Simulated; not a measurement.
The compound is TcSe2 (1T sheet).

The cell holds 3 atoms: 1 Tc and 2 Se. Cell: a = 3.100 Å, b = 3.100 Å, c = 29.947 Å, α = 90.0°, β = 90.0°, γ = 120.0°. Vacuum lies along c.

```xyz
3
Lattice="2.1919 -2.1919 0.0000 -2.1919 0.0000 -2.1919 17.2899 17.2899 -17.2899" Properties=species:S:1:pos:R:3
Tc    5.5060    5.5060   -5.5060
Se    5.7841    5.7841   -7.9760
Se    5.2279    3.0361   -5.2279
```

The structure was relaxed with LDA. The structure was generated from a model, not taken from a measurement. The runs that relaxed it are not among those shown. The program's search for lower electronic states was switched off, so nothing shows that the state found is the lowest. PAW set soft_2, made with PBE.

A constrained-RPA run (non-magnetic LDA; Tc d + anion p, bands v8 to c3, 6×6×1 mesh, medium accuracy) builds 11 functions on bands 11 eV wide, with 15.0 electrons in the window. The bare on-site interaction is 14.4 eV and the bare J 0.53 eV.

Question: What U and J survive the screening?

On the Tc d shell, U = 6.47 eV (45 % of the bare value), U′ = 5.64 eV, J = 0.40 eV.

The parent state is non-magnetic and the interaction static (zero frequency); U depends on the window and the orbitals, so it belongs to this model alone. A window that holds the anion p bands defines a model with explicit ligands; its U belongs to that model and is not the U of DFT+U.

Run time: 12 min on 4 threads of Arm Neoverse V1, shared host (SCF and constrained RPA, LDA, TcSe2, 3 atoms, k-mesh 12×12×1, cutoff 500 eV, screening k-mesh 6×6×1).

[Paths, hosts, dates, memory and timing lines, banners, echoed tables and standing remarks are left out of the program output.]

[Logs are printed without paths, hosts, clocks, repeated set-up lines and the standing remarks that a program may print on its own settings, such as how far it seeks lower states.]

[Runs of the session that timed out or met a known fault of the program may be left out.]

[Hosts, paths, dates, database ids (printed as entryN), source tags and the programs' standing remarks are cut or masked in the printed files.]
